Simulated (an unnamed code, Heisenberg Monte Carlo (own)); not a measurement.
## 1 ML Co on Pd(111), hcp site, 3 substrate layers, relaxed: checking a spin model with pencil and paper

Given the computed couplings of 1 ML Co on Pd(111), hcp site, 3 substrate layers, relaxed, work out by hand what they imply, and check the program's own numbers.

Calculated with the unnamed code; PBE; plane-wave spin-polarised DFT, collinear, PAW, exchange couplings from one run's states; PAW set soft_1.

In doubt: couplings from runs with rigid moments are approximate, which bears on exchange couplings and what follows from them.

### 1. Set-up

The cell holds 4 atoms: 3 Pd and 1 Co. Its edges and angles: a = 2.753 Å, b = 2.753 Å, c = 20.586 Å, α = 90.0°, β = 90.0°, γ = 120.0°. Relaxed from a cell built as: pseudomorphic film on a typed substrate lattice, hard-sphere layer spacings, unrelaxed, 14 A of vacuum. Vacuum lies along c.

### 2. What the run gave

input.yaml reads:

```yaml
crystal:
  lattice:
    - [2.75276691, -2.9e-07, 0.0]
    - [-1.37638321, 2.38396622, 0.0]
    - [0.0, 0.0, 20.586178]
  atoms:
    - { symbol: Pd, position: [0.0, 0.0, 0.33632172] }
    - { symbol: Pd, position: [0.66666667, 0.33333333, 0.44852506] }
    - { symbol: Pd, position: [0.33333333, 0.66666667, 0.5620836] }
    - { symbol: Co, position: [0.66666667, 0.33333333, 0.66068063], spin: 2.1 }
magnetization:
  spin_polarized: true
kpoints:
  mp_grid: { grid: [16, 16, 1] }
  band_path:
    path:
      - [0.0, 0.0, 0.0]
      - [0.4999999997, -1.1e-09, 0.0]
      - [0.3333333331, 0.3333333324, 0.0]
      - [0.0, 0.0, 0.0]
    npoints: 11
hamiltonian:
  xc: pbe
  pseudopotentials: { kind: paw, paw: { folder: soft_1 } }
scf:
  occupations: { method: fermi_dirac, width: 0.15 }
  lower_state_search: "off"
output:
  write_bands: true
  eigenstates:
    nscf_kmesh: { grid: [24, 24, 1] }
    top_band: c72
    exchange_couplings: { magnetic: [{ species: Co }] }
checkpoint:
  read: ground.run
```

Started as:

```sh
$ dft run input.yaml --threads 4 --pin off --max-ram 8192MiB --backend cpu --events-out ev --progress --plain --runs-dir out
```

Numbers of over 12 decimals in the logs are rounded to 6 here.

Log:

```text
[...]
k-point 0 ↑: bands = [... 32 lower, 3.1920, 3.8909, 3.8909, 4.1925, 4.1925, 4.8125, 4.8125, 5.0925, ... 5 higher]
  k-point 1 ↑: bands = [... 32 lower, 3.1874, 3.7997, 3.8727, 4.1493, 4.1899, 4.5679, 4.8140, 5.4063, ... 5 higher]
  k-point 2 ↑: bands = [... 32 lower, 3.2106, 3.6798, 3.8323, 3.9192, 4.1831, 4.5825, 4.8163, 6.0029, ... 5 higher]
  k-point 29 ↓: bands = [... 32 lower, 4.8133, 5.1799, 5.2460, 5.5017, 9.5062, 10.6161, 11.0958, 11.1832, ... 5 higher]
[key lines of the parts left out:]
SCF converged after 3 iterations
Magnetization: 2.4420 μB (36.7210 up, 34.2790 down)
Free energy (F): -26043.455570 eV
Fermi energy:    5.106155 eV
```

It took 5.7 min on 4 threads of Arm Neoverse V2, shared host; peak memory 2.9 GiB.

This run about the ferromagnetic state, at constrained moments, gave the couplings below. The convention is E = −Σ J_ij e_i·e_j over ordered pairs of unit vectors, so every pair counts twice and J > 0 favours parallel moments. The Co atoms that carry the moments see the same couplings, so one of them stands for all; s is +1 for neighbours whose moment is parallel in this state and −1 for opposed ones.

```csv
distance (Å),neighbours z,s,J (meV)
2.75,6,+1,24.2
4.77,6,+1,0.951
```

Shells beyond 4.77 Å are left out: from this cut on the running sum stays, over the next shells, within 2.5 % of the sum out to 9.5 Å, so closeness to the program's value is partly built in; the exercise shows the formula.

### 3. Mean-field temperature

Replace the neighbours of one spin by their thermal mean, ⟨e_j⟩ = s_j m ẑ. Since each pair enters the energy twice, the spin feels E = −h e_z with h = 2 J₀ m and J₀ = Σ z s J. A classical unit vector in this field has m = L(h/k_BT), and the Langevin function starts as L(x) ≈ x/3. A solution with m ≠ 0 first appears where 2 J₀/(3 k_BT) = 1.

| distance (Å) | z × s × J | term (meV) | running J₀ (meV) | 2 J₀/3k_B (K) |
| --- | --- | --- | --- | --- |
| 2.75 | 6 × (+1) × (24.2) | 145 | 145 | 1123 |
| 4.77 | 6 × (+1) × (0.951) | 5.71 | 151 | 1168 |

With k_B = 0.08617 meV/K: T = 2 × 150.9 / (3 × 0.08617) = 1168 K. The program, summing all shells, gives 1158 K.

### 4. Spin waves

A small precession e_i ∝ exp(iq·R_i) about the ferromagnet obeys ħω(q) = (2g/μ)[J(0) − J(q)], without damping, with g = 2, μ = 2.460 the moment in Bohr magnetons that a rotation carries, and J(q) = Σ J cos(q·R). At the point K, q = (0.333, 0.333, 0.000) in fractions of the reciprocal vectors:

| distance (Å) | z | Σ cos(q·R) | (z − Σ cos) × J (meV) |
| --- | --- | --- | --- |
| 2.75 | 6 | -3.00 | 218 |
| 4.77 | 6 | 6.00 | 7.5e-7 |

The sum is 218 meV, so ħω = 4 × 217.8 / 2.460 = 354 meV. The program's branch has 349 meV there.

### 5. A check against total energies

The energy of a collinear order is −Σ z s J a spin, with the signs s of that order. Summed by program over every pair out to 9.5 Å, against the free energies of self-consistent runs at a smearing of 0.15 eV (meV a magnetic atom, above «ferro +»; q in fractions of the reciprocal vectors of the smallest cell):

| typed order | from the couplings | self-consistent | largest moment (μB) |
| --- | --- | --- | --- |
| antiferro q=(0,1/2,0) +− | 200 | 198 | 1.91 |

### 6. Results

```yaml
j0_from_the_table: 151 meV
mean_field_temperature_by_hand: 1168 K
mean_field_temperature_of_the_program: 1158 K
magnon_at_k_by_hand_and_by_the_program: 354 and 349 meV
```

The table gives J₀ = 151 meV and a mean-field temperature of 1168 K, 0.79 % from the program's value. Summed by distance, the neighbours at 2.75 Å support the order most, with 145 meV. The couplings miss the energies of the other orders by up to 1 %; leaving out the last 1 Å of pairs moves the sums by under 0.01 meV.

What this leaves open: Isotropic couplings in fewer than three dimensions give no order above 0 K, so the mean-field number is a scale of the couplings and no transition. In sibling runs with other settings (the kind of rotation; 1 of 1 at rigid moments) this order has 1052 K in mean field. This exercise is set only for crystals whose listed pairs give the program's mean-field value within 4 %, so that agreement is no test of the method. Temperatures are for classical spins of fixed length. The self-consistent state leaves out spin–orbit coupling, though moments sit on 4d or 5d atoms. The program's own search for lower states was off in the run that this rests on.

[Logs and program files are shortened in this print: banners, set-up blocks, solver, clock and traceback lines can be left out without a mark of their own.]

[Logs are printed without paths, hosts, clocks, repeated set-up lines and the standing remarks that a program may print on its own settings, such as how far it seeks lower states.]

[Hosts, paths, dates, database ids (printed as entryN), source tags and the programs' standing remarks are cut or masked in the printed files.]

[Where a cell is said to come from a database of computed structures, the database is the Materials Project.]
